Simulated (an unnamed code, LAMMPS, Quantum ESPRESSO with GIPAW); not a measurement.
# 27Al and 11B NMR of a model of aluminoborate glass, part 2 of 3

LAMMPS, the unnamed code and Quantum ESPRESSO with GIPAW; PBE.

So far: Melt and quench; Relaxing the model.

**3. Electric field gradients**

Quadrupolar couplings follow from the ground-state density, with its shape near the nuclei restored by PAW, so they come from a single point.

This step: DFT, PBE, plane waves, default PAW files, scalar-relativistic, field gradients, on the relaxed atoms.

Contents of input.yaml:

```yaml
crystal:
  lattice:
    - [7.2044801, 0.0, 0.0]
    - [0.0, 7.2044801, 0.0]
    - [0.0, 0.0, 7.2044801]
  atoms:
    - { symbol: Al, position: [0.94626375, 0.42408645, 0.42249734] }
    - { symbol: Al, position: [0.66483283, 0.96493265, 0.91132114] }
[... 27 atom lines left out ...]
    - { symbol: O, position: [0.55329682, 0.49956161, 0.11111238] }
    - { symbol: O, position: [0.42222838, 0.22767288, 0.55340544] }
    - { symbol: O, position: [0.08060379, 0.81924919, 0.12871298] }
    - { symbol: O, position: [0.5067306, 0.80788202, 0.80800538] }
    - { symbol: O, position: [0.18342851, 0.76753228, 0.81782691] }
    - { symbol: O, position: [0.8670018, 0.82871898, 0.86233989] }
  symmetry: { detect: false }
kpoints:
  mp_grid: { grid: [2, 2, 2] }
scf:
  occupations: { method: fixed }
hamiltonian:
  xc: pbe
  pseudopotentials: { kind: paw, frozen_core: stored }
output:
  forces: true
  stress: true
  efg:
    quadrupole_moments_barn: { Al: 0.1466, B: 0.04059, Ca: -0.0408, Li: -0.0401, O: -0.02558 }
```

On the command line:

```bash
> dft run input.yaml --threads 2 --pin off --max-ram 5120MiB --backend cpu --events-out ev --progress --plain --runs-dir out
```

Log:

```text
[... set-up, SCF cycles and energies left out ...]
--- PAW observables at the nuclei: V_zz in 10²¹ V/m², potentials from the cell's mean, atoms counted from 1 ---
  atom   1  Al V_zz =    -1.562619   η = 0.7194   by run symmetry: not_imposed   C_q = -5.5391 MHz
            electrostatic potential = -1226.729402 V   contact ρ = none
  atom   2  Al V_zz =    +1.318447   η = 0.6883   by run symmetry: not_imposed   C_q = +4.6736 MHz
            electrostatic potential = -1225.853155 V   contact ρ = none
  atom   3  B  V_zz =    +2.679425   η = 0.0211   by run symmetry: not_imposed   C_q = +2.6298 MHz
            electrostatic potential = -320.165332 V   contact ρ = none
  atom   4  B  V_zz =    +0.440822   η = 0.4366   by run symmetry: not_imposed   C_q = +0.4326 MHz
            electrostatic potential = -319.054627 V   contact ρ = none
  atom   5  B  V_zz =    +2.404605   η = 0.3549   by run symmetry: not_imposed   C_q = +2.3600 MHz
            electrostatic potential = -320.865683 V   contact ρ = none
  atom   6  B  V_zz =    +2.463004   η = 0.0983   by run symmetry: not_imposed   C_q = +2.4173 MHz
            electrostatic potential = -319.972074 V   contact ρ = none
  atom   7  B  V_zz =    +0.882026   η = 0.5759   by run symmetry: not_imposed   C_q = +0.8657 MHz
            electrostatic potential = -319.757829 V   contact ρ = none
  atom   8  B  V_zz =    +2.538269   η = 0.3694   by run symmetry: not_imposed   C_q = +2.4912 MHz
            electrostatic potential = -320.442296 V   contact ρ = none
  atom   9  B  V_zz =    +0.575061   η = 0.5355   by run symmetry: not_imposed   C_q = +0.5644 MHz
            electrostatic potential = -319.673995 V   contact ρ = none
  atom  10  B  V_zz =    +2.703950   η = 0.3250   by run symmetry: not_imposed   C_q = +2.6538 MHz
            electrostatic potential = -320.376848 V   contact ρ = none
  atom  11  Ca V_zz =    +5.892351   η = 0.2614   by run symmetry: not_imposed   C_q = -5.8130 MHz
            electrostatic potential = -2212.441688 V   contact ρ = none
  atom  12  Ca V_zz =    +3.721080   η = 0.9646   by run symmetry: not_imposed   C_q = -3.6710 MHz
            electrostatic potential = -2211.996870 V   contact ρ = none
  atom  13  Li V_zz =    -0.305516   η = 0.8667   by run symmetry: not_imposed   C_q = +0.2962 MHz
            electrostatic potential = -167.729739 V   contact ρ = none
  atom  14  Li V_zz =    -0.160176   η = 0.8502   by run symmetry: not_imposed   C_q = +0.1553 MHz
            electrostatic potential = -167.674903 V   contact ρ = none
  atom  15  Li V_zz =    +0.284947   η = 0.9412   by run symmetry: not_imposed   C_q = -0.2763 MHz
            electrostatic potential = -168.046132 V   contact ρ = none
  atom  16  Li V_zz =    +0.141054   η = 0.7917   by run symmetry: not_imposed   C_q = -0.1368 MHz
            electrostatic potential = -167.696502 V   contact ρ = none
  atom  17  O  V_zz =    -7.062842   η = 0.8721   by run symmetry: not_imposed   C_q = +4.3685 MHz
            electrostatic potential = -619.454436 V   contact ρ = none
  atom  18  O  V_zz =    +7.651024   η = 0.6960   by run symmetry: not_imposed   C_q = -4.7323 MHz
            electrostatic potential = -619.119410 V   contact ρ = none
  atom  19  O  V_zz =    +9.458637   η = 0.9306   by run symmetry: not_imposed   C_q = -5.8504 MHz
            electrostatic potential = -619.176869 V   contact ρ = none
  atom  20  O  V_zz =   +11.210846   η = 0.7809   by run symmetry: not_imposed   C_q = -6.9342 MHz
            electrostatic potential = -619.875749 V   contact ρ = none
  atom  21  O  V_zz =    +7.068145   η = 0.5537   by run symmetry: not_imposed   C_q = -4.3718 MHz
            electrostatic potential = -619.692779 V   contact ρ = none
  atom  22  O  V_zz =    -7.228962   η = 0.5859   by run symmetry: not_imposed   C_q = +4.4713 MHz
            electrostatic potential = -619.977477 V   contact ρ = none
  atom  23  O  V_zz =    +5.272437   η = 0.9931   by run symmetry: not_imposed   C_q = -3.2611 MHz
            electrostatic potential = -620.429699 V   contact ρ = none
  atom  24  O  V_zz =    +8.134102   η = 0.3041   by run symmetry: not_imposed   C_q = -5.0311 MHz
            electrostatic potential = -619.850010 V   contact ρ = none
  atom  25  O  V_zz =   +11.175439   η = 0.7489   by run symmetry: not_imposed   C_q = -6.9123 MHz
[...]
atom  26  O  V_zz =   +11.393227   η = 0.5722   by run symmetry: not_imposed   C_q = -7.0470 MHz
[...]
atom  27  O  V_zz =   +11.697174   η = 0.8640   by run symmetry: not_imposed   C_q = -7.2350 MHz
[...]
atom  28  O  V_zz =    +7.902938   η = 0.3422   by run symmetry: not_imposed   C_q = -4.8881 MHz
            electrostatic potential = -620.268908 V   contact ρ = none
  atom  29  O  V_zz =    +7.446767   η = 0.7723   by run symmetry: not_imposed   C_q = -4.6060 MHz
            electrostatic potential = -619.735889 V   contact ρ = none
  atom  30  O  V_zz =    -7.115709   η = 0.8032   by run symmetry: not_imposed   C_q = +4.4012 MHz
            electrostatic potential = -620.039910 V   contact ρ = none
  atom  31  O  V_zz =    +9.780723   η = 0.5506   by run symmetry: not_imposed   C_q = -6.0496 MHz
            electrostatic potential = -619.946939 V   contact ρ = none
  atom  32  O  V_zz =   +10.673525   η = 0.0585   by run symmetry: not_imposed   C_q = -6.6018 MHz
            electrostatic potential = -619.365932 V   contact ρ = none
  atom  33  O  V_zz =    +7.483840   η = 0.7327   by run symmetry: not_imposed   C_q = -4.6289 MHz
            electrostatic potential = -619.276240 V   contact ρ = none
  atom  34  O  V_zz =   +10.626615   η = 0.8500   by run symmetry: not_imposed   C_q = -6.5728 MHz
            electrostatic potential = -619.199511 V   contact ρ = none
  atom  35  O  V_zz =    +7.745144   η = 0.2438   by run symmetry: not_imposed   C_q = -4.7905 MHz
            electrostatic potential = -619.336322 V   contact ρ = none
```

Wall time 13 s (2 threads of Intel Xeon at 2.30GHz, shared host); peak memory 0.96 GiB.

The largest coupling is 7.2 MHz, on O27 (bridging B-O-B).

**4. The SCF step for GIPAW**

gipaw.x reads the ground state of pw.x, so the SCF is repeated there with files that carry the core reconstruction and a tight threshold. One k-point at (¼, ¼, ¼) stands for the zone, which converges faster than Γ at the same cost.

A patched development version of Quantum ESPRESSO. The PAW files were made with ld1.x from the pslibrary 1.0.0 recipes, with GIPAW reconstruction switched on.

Contents of scf.in:

```
&control
  calculation = 'scf'
  prefix = 'x'
  outdir = './tmp/'
  pseudo_dir = './'
/
&system
  ibrav = 0
  nat = 35
  ntyp = 5
  ecutwfc = 50
  ecutrho = 330
  nbnd = 88
  nosym = .true.
/
&electrons
  conv_thr = 1.0d-09
  mixing_beta = 0.7
  electron_maxstep = 100
/
ATOMIC_SPECIES
  Al 26.982 Al.pbe-n-kjpaw_psl.1.0.0-gipaw.UPF
  B 10.810 B.pbe-n-kjpaw_psl.1.0.0-gipaw.UPF
  Ca 40.078 Ca.pbe-spn-kjpaw_psl.1.0.0-gipaw.UPF
  Li 6.940 Li.pbe-sl-kjpaw_psl.1.0.0-gipaw.UPF
  O 15.999 O.pbe-n-kjpaw_psl.1.0.0-gipaw.UPF
CELL_PARAMETERS angstrom
  7.20448010 0.00000000 0.00000000
  0.00000000 7.20448010 -0.00000000
  0.00000000 -0.00000000 7.20448010
ATOMIC_POSITIONS crystal
  Al 0.94626375 0.42408645 0.42249734
  Al 0.66483283 0.96493265 0.91132114
  B 0.35526595 0.69710534 0.78095637
  B 0.02945058 0.73499405 0.95095403
  B 0.03789015 0.80342893 0.31730093
  B 0.60667464 0.93448739 0.31582892
  B 0.31874252 0.40574258 0.54289002
  B 0.48187661 0.58564918 0.26520854
  B 0.62052953 0.19922844 0.58284339
  B 0.04299012 0.36550327 0.04557978
  Ca 0.18716271 0.07479792 0.69404468
  Ca 0.70794151 0.52527701 0.81261389
  Li 0.39427273 0.35786527 0.95211035
  Li 0.67075284 0.28134197 0.22932178
  Li 0.12170197 0.08649840 0.19748726
  Li 0.86418141 0.85986179 0.57101281
  O 0.94769471 0.30855102 0.20453679
  O 0.61907448 0.02560727 0.14647392
  O 0.39211374 0.51888032 0.71663599
  O 0.34223734 0.50242959 0.36759637
  O 0.65847658 0.17675326 0.78748560
  O 0.17005256 0.24420933 0.97653523
  O 0.08298423 0.95126363 0.42667414
  O 0.72950231 0.35943212 0.51664537
  O 0.67074814 0.02094804 0.47754534
  O 0.53858576 0.75873920 0.33266326
  O -0.01084531 0.53243388 0.96345482
  O 0.12512846 0.36117839 0.57043176
  O 0.93149927 0.66448436 0.39515421
  O 0.55329682 0.49956161 0.11111238
  O 0.42222838 0.22767288 0.55340544
  O 0.08060379 0.81924919 0.12871298
  O 0.50673060 0.80788202 0.80800538
  O 0.18342851 0.76753228 0.81782691
  O 0.86700180 0.82871898 0.86233989
K_POINTS crystal
  1
  0.25 0.25 0.25 1
```

On the command line:

```bash
> mpirun -np 4 pw.x -in scf.in > scf.out
```

Log:

```text
WARNING: with nosym the typed k points are used as they stand, and they do not fill a uniform mesh. If they are an irreducible set, use K_POINTS automatic, or type the whole mesh

     bravais-lattice index     =            0
     lattice parameter (alat)  =      13.6145  a.u.
     unit-cell volume          =    2523.5071 (a.u.)^3
     number of atoms/cell      =           35
     number of atomic types    =            5
     number of electrons       =       176.00
     number of Kohn-Sham states=           88
     kinetic-energy cutoff     =      50.0000  Ry
     charge density cutoff     =     330.0000  Ry
     scf convergence threshold =      1.0E-09
     mixing beta               =       0.7000
     number of iterations used =            8  plain     mixing
     Exchange-correlation= SLA-PW-PBX-PBC
                           (   1   4   3   4   0   0   0)
[...]
Al                3.00    26.98200     Al( 1.00)
     B                 3.00    10.81000     B ( 1.00)
     Ca               10.00    40.07800     Ca( 1.00)
     Li                3.00     6.94000     Li( 1.00)
     O                 6.00    15.99900     O ( 1.00)

     No symmetry found
[...]
number of k points=     1
[...]
Dense  grid:   255447 G-vectors     FFT dimensions: (  80,  80,  80)

     Smooth grid:   120665 G-vectors     FFT dimensions: (  64,  64,  64)

     Check: negative core charge=   -0.000004

     Initial potential from superposition of free atoms

     starting charge     175.9650, renormalised to     176.0000
     Starting wfcs are  152 randomized atomic wfcs

     Self-consistent Calculation

     iteration #  1     ecut=    50.00 Ry     beta= 0.70
     Davidson diagonalization with overlap
     ethr =  1.00E-02,  avg # of iterations =  2.0

     negative rho (up, down):  9.196E-07 0.000E+00

     total energy              =   -1288.73262676 Ry
     estimated scf accuracy    <       7.66232849 Ry

     iteration #  2     ecut=    50.00 Ry     beta= 0.70
     Davidson diagonalization with overlap
     ethr =  4.35E-03,  avg # of iterations =  7.0

     negative rho (up, down):  1.623E-04 0.000E+00

     total energy              =   -1292.62378387 Ry
     estimated scf accuracy    <       2.47041638 Ry

     iteration #  3     ecut=    50.00 Ry     beta= 0.70
     Davidson diagonalization with overlap
     ethr =  1.40E-03,  avg # of iterations =  5.0

     negative rho (up, down):  1.073E-04 0.000E+00

     total energy              =   -1292.74108410 Ry
     estimated scf accuracy    <       0.60862567 Ry

     iteration #  4     ecut=    50.00 Ry     beta= 0.70
     Davidson diagonalization with overlap
     ethr =  3.46E-04,  avg # of iterations =  6.0

     negative rho (up, down):  1.296E-04 0.000E+00

     total energy              =   -1293.16480097 Ry
     estimated scf accuracy    <       0.07701382 Ry

     iteration #  5     ecut=    50.00 Ry     beta= 0.70
     Davidson diagonalization with overlap
     ethr =  4.38E-05,  avg # of iterations = 10.0

     negative rho (up, down):  5.560E-05 0.000E+00

     total energy              =   -1293.19917784 Ry
     estimated scf accuracy    <       0.21442870 Ry

     iteration #  6     ecut=    50.00 Ry     beta= 0.70
     Davidson diagonalization with overlap
     ethr =  4.38E-05,  avg # of iterations =  5.0

     negative rho (up, down):  5.367E-05 0.000E+00

     total energy              =   -1293.19746356 Ry
     estimated scf accuracy    <       0.03640699 Ry

[...]
total energy              =   -1293.23774130 Ry
[...]
iteration # 24     ecut=    50.00 Ry     beta= 0.70
     Davidson diagonalization with overlap
     ethr =  8.91E-13,  avg # of iterations = 15.0

     negative rho (up, down):  1.384E-04 0.000E+00

     total energy              =   -1293.23774131 Ry
     estimated scf accuracy    <          5.9E-09 Ry

     iteration # 25     ecut=    50.00 Ry     beta= 0.70
     Davidson diagonalization with overlap
     ethr =  8.91E-13,  avg # of iterations =  2.0

     negative rho (up, down):  1.384E-04 0.000E+00

     total energy              =   -1293.23774130 Ry
     estimated scf accuracy    <          3.7E-09 Ry

     iteration # 26     ecut=    50.00 Ry     beta= 0.70
     Davidson diagonalization with overlap
     ethr =  8.91E-13,  avg # of iterations =  6.0

     negative rho (up, down):  1.384E-04 0.000E+00

     End of self-consistent calculation
     [one-electron energies left out]

!    total energy              =   -1293.23774131 Ry
     total all-electron energy =     -7014.070975 Ry
     estimated scf accuracy    <          1.2E-10 Ry

     The total energy is the sum of the following terms:
     one-electron contribution =    -405.74801499 Ry
     hartree contribution      =     291.99426878 Ry
     xc contribution           =    -211.99065307 Ry
     ewald contribution        =    -554.85842099 Ry
     one-center paw contrib.   =    -412.63492103 Ry

     convergence has been achieved in  26 iterations
[...]
JOB DONE.
```

Hardware: 4 MPI ranks of Arm Neoverse V1, shared host.

[end of part 2 of 3]

[Banner, clock, file and message-heading lines were taken out of the pw.x and gipaw.x logs.]

[Logs are printed without paths, hosts, clocks, repeated set-up lines and the standing remarks that a program may print on its own settings, such as how far it seeks lower states.]

[Hosts, paths, dates, database ids (printed as entryN), source tags and the programs' standing remarks are cut or masked in the printed files.]

[Where a shifted k mesh is named, it is that of the shielding runs; field gradients and relaxations by the unnamed code can have run on the unshifted mesh.]

[This study's Quantum ESPRESSO runs used a patched development version (8.0dev).]
